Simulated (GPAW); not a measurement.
## Sc2COS MXene monolayer: dipole along the normal against field, fitted and tested on a withheld row

System: Sc2COS MXene monolayer, 1 S, 2 Sc, 1 C and 1 O in the cell. Cell as run: a = 3.309, b = 3.309, c = 21.285 Å, angles 90.0, 90.0, 120.0°, 5 atoms. From the study “Screening of a field by Sc2COS MXene monolayer”.

Method: GPAW, PAW setups; layer in a repeated cell with vacuum, relaxation of atoms and in-plane cell; induced dipole against applied field (GPAW 26.7.0). Settings shared by all rows: cutoff 500 eV. The relaxation of atoms and cell ran in a fully periodic cell without the dipole layer, so the atoms of this polar layer felt a small spurious field. The layer's cell and atoms come from the relaxation; spin-orbit coupling and temperature are left out.

Computed values, one withheld:

```tsv
field (V/Å)	dipole along the normal (e·Å)
-0.2	-0.0464
-0.1	-0.0111
-0.05	?
0	0.0233
0.05	0.0419
0.1	0.0595
0.2	0.0948
0.3	0.1302
```

Q: What dipole along the normal should the row at field = -0.05 V/Å hold? Fit a suitable law to the other rows.

**Law.** In a weak field the induced dipole is proportional to the field, so the points should lie on a straight line whose intercept is the permanent dipole. In symbols, p = c0 + c1 F, with dipole along the normal in e·Å.

**Fit.** Least squares on 7 rows: the means are 0.05 for F and 0.0417429 for the value; the sums about the means are Sxx = 0.175 and Sxy = 0.061845. So c1 = Sxy/Sxx = 0.3534 and c0 = 0.0417429 − c1 × 0.05 = 0.024073.

```tsv
field (V/Å)	computed	fit	computed − fit
-0.2	-0.0464	-0.04661	0.00021
-0.1	-0.0111	-0.01127	0.00017
0	0.0233	0.02407	-0.00077
0.05	0.0419	0.04174	0.00016
0.1	0.0595	0.05941	0.00009
0.2	0.0948	0.09475	0.00005
0.3	0.1302	0.13009	0.00011
```

The slope, 0.353 e Å²/V, is the response of the cell; times 14.40 eV Å it is a polarisability volume α of 5.09 Å³. Over the cell's area of 9.481 Å², 4πα/A = 6.74 Å, which in a slab model is d (1 − 1/ε).

**Prediction.** At field = -0.05 V/Å the law predicts 0.00640 e·Å. The computed value is 0.0066 e·Å, 0.00020 above the prediction. The row lies between fitted rows, so this is an interpolation. The miss is smaller than the rms residual of the fit, 0.00032.

Wall times in the study that this comes from, which may hold more runs than are used here (GPAW, whole script, PBE, Sc2CSO, 5 atoms, k-mesh 12×12, cutoff 500 eV): 8 runs, 82 s to 6 min each, on 1 thread of Arm Neoverse V1, shared host.

[Logs are printed without paths, hosts, clocks, repeated set-up lines and the standing remarks that a program may print on its own settings, such as how far it seeks lower states.]

[Hosts, paths, dates, database ids (printed as entryN), source tags and the programs' standing remarks are cut or masked in the printed files.]
